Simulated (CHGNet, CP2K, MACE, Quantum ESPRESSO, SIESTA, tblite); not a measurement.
# Site energies of a vacancy of Si in twisted h-SiC/h-AlN monolayer on bilayer, 46.83° (114 atoms) across programs

Aim: compare the energies of a vacancy of Si at unlike sites of twisted h-SiC/h-AlN monolayer on bilayer, 46.83° (114 atoms), with plane waves as the reference.

Results are calculated, not measured.

### 1. The structure

The cell holds 114 atoms (38 Si, 38 C, 19 Al and 19 N), with edges of 13.58, 13.58 and 18.58 Å. Recipe: h-SiC (a = 3.1 Å) under h-AlN (a = 3.13 Å), monolayer on bilayer, commensurate cell of 19 unit cells a layer, twist 46.83 deg, both strained to the mean lattice constant; facing planes 3.19, 3.39 Å apart; 12 Å of vacuum; layers as built, displaced by a Gaussian of 0.01 Å. Then the atoms were relaxed with MACE MPA-0 medium in the fixed cell. Regions: layer 1, 38 atoms; layer 2, 38 atoms; layer 3, 38 atoms.

### 2. The reference input

Quantum ESPRESSO 7.5: Kohn-Sham DFT, PBE+D3(BJ), SSSP efficiency 1.3.0 pseudopotentials, plane waves. Its input, pw.in, for the unchanged cell:

```
&control
  calculation = 'scf'
  pseudo_dir = './pseudo'
  outdir = './tmp'
  disk_io = 'none'
  tprnfor = .true.
/
&system
  ibrav = 0
  nat = 114
  ntyp = 4
  ecutwfc = 60
  ecutrho = 480
  nosym = .true.
  occupations = 'smearing'
  smearing = 'fd'
  degauss = 0.003675
  vdw_corr = 'dft-d3'
  dftd3_version = 4
  dftd3_threebody = .false.
/
&electrons
  conv_thr = 5.7e-07
  electron_maxstep = 100
  mixing_beta = 0.4
  mixing_mode = 'local-TF'
  diagonalization = 'david'
/
ATOMIC_SPECIES
Si 28.085 Si.upf
C 12.011 C.upf
Al 26.982 Al.upf
N 14.007 N.upf
CELL_PARAMETERS angstrom
13.57800 0.00000 0.00000
-6.78900 11.75889 0.00000
0.00000 0.00000 18.58000
ATOMIC_POSITIONS crystal
Si 0.17562 0.77275 0.31127
C 0.19236 0.64877 0.31411
Si 0.28112 0.03561 0.30546
C 0.29819 0.91257 0.30247
[... 108 atom lines left out ...]
Al 0.96053 0.72037 0.67987
N 0.98018 0.85977 0.69056
K_POINTS gamma
```

```console
$ OMP_NUM_THREADS=1 mpirun -np 4 pw.x -in pw.in > output.txt
```

It took 14 min on 4 MPI ranks of Arm Neoverse V2, shared host; peak memory 11 GiB.

It converged with an r.m.s. force component of 0.15 eV/Å.

### 3. Levels of theory

The levels share the cells and solve them as single points, though not every level runs every cell. CPU time is summed over a level's finished runs, on a host shared with the other runs, so it is rough; the force column is the median over cells of the r.m.s. difference of force components from the reference.

```
                       level                      basis or training data  k-points  runs finished  CPU time  peak memory (GiB)  force difference (meV/Å)
              QE, PBE+D3(BJ)     plane waves, SSSP efficiency, 60/480 Ry         Γ         4 of 4     3.4 h                 11                 reference
CP2K double zeta, PBE+D3(BJ)  DZVP-MOLOPT-SR, GTH-PBE potentials, 600 Ry         Γ         3 of 3         -                  -                        35
             tblite GFN1-xTB  tight binding with its own dispersion term         Γ         3 of 3         -                  -                       310
                CHGNet 0.3.0          trained on PBE(+U) plane-wave data         -         4 of 4         -                  -                       320
           MACE MPA-0 medium          trained on PBE(+U) plane-wave data         -         4 of 4         -                  -                       243
```

The reference's own r.m.s. force component runs from 151 to 295 meV/Å over these cells. MACE MPA-0 medium relaxed the atoms, so in the cells that it relaxed its own forces are small, and its entry isn't an independent test there.

### 4. The sites

Each changed cell was relaxed with MACE MPA-0 medium before the single points. Neighbours are the site's nearest atoms before the change.

```
site  nearest atoms  their mean distance (Å)  atoms within 6 Å   region  largest move on relaxing (Å)  longest force left in the reference (eV/Å)
Si63             C3                     1.81                61  layer 2                          1.15                                        1.05
Si61         Al2C3N                     2.17                60  layer 2                          1.35                                        1.72
Si21             C3                     1.80                43  layer 1                          0.55                                        1.58
```

### 5. Site energies

All changed cells hold the same atoms, so within one level their energies compare with no chemical potential. Energies in eV, less that of Si63, the reference's cheapest site; the last column is the largest deviation from the reference once each row's mean is taken off.

```
                       level  Si63  Si61  Si21  cheapest  largest deviation
              QE, PBE+D3(BJ)  0.00  0.67  1.62      Si63                  -
CP2K double zeta, PBE+D3(BJ)  0.00  0.53  1.49      Si63               0.09
             tblite GFN1-xTB  0.00  0.60  1.17      Si63               0.28
                CHGNet 0.3.0  0.00  4.58  5.55      Si63               2.61
           MACE MPA-0 medium  0.00  1.48  4.10      Si63               1.39
```

### 6. Findings

In the reference the cheapest site is Si63 (C3, layer 2) and the dearest Si21 (C3, layer 1), 1.6 eV higher. All 4 other levels pick the same cheapest site, and all give the whole order. CP2K double zeta, PBE+D3(BJ) follows the reference most closely (0.09 eV at worst) and CHGNet 0.3.0 least (2.61 eV).

The other programs at PBE+D3(BJ) deviate by 0.09 eV at most, the learned potentials by 1.39 to 2.61 eV. The reference's gap of 2.25 eV in the unchanged cell becomes 0.06 eV (Si63), 0.11 eV (Si61) and 0.12 eV (Si21).

Caveats: The geometries are those of MACE MPA-0 medium; forces of up to 1.7 eV/Å remain in the reference, so relaxing in DFT would lower the energies, by amounts that can differ from site to site and can change the order. For MACE MPA-0 medium alone these are relaxed energies. Defects interact with their periodic images. Neighbours of a vacancy can rebond in unlike ways from site to site, which enters the differences. Atoms moved by over 1 Å in some relaxations, so part of the differences can come from the host's rearranging. The reference has no spin polarisation, so cut bonds at a vacancy can't carry moments. Only 3 of the 38 Si sites are compared. Learned potentials don't solve for electrons, so the charge or spin state of a defect can't be set in them. The reference samples only Γ, in a cell whose shortest periodic width is 12 Å. The reference isn't exact: its cutoffs and mesh weren't converged further here. The learned potentials mimic data converged in k, so the sampling error of the reference's coarse mesh counts against them here, while programs on the same mesh share it. MACE MPA-0 medium has no dispersion term, so gaps between layers after its relaxation can differ from those built and from the real ones. The slab repeats along its normal with no dipole correction. Where levels are smeared, the DFT runs use Fermi–Dirac occupations at 580 K (0.05 eV), and energies are free energies.

[Logs are printed without paths, hosts, clocks, repeated set-up lines and the standing remarks that a program may print on its own settings, such as how far it seeks lower states.]

[Hosts, paths, dates, database ids (printed as entryN), source tags and the programs' standing remarks are cut or masked in the printed files.]
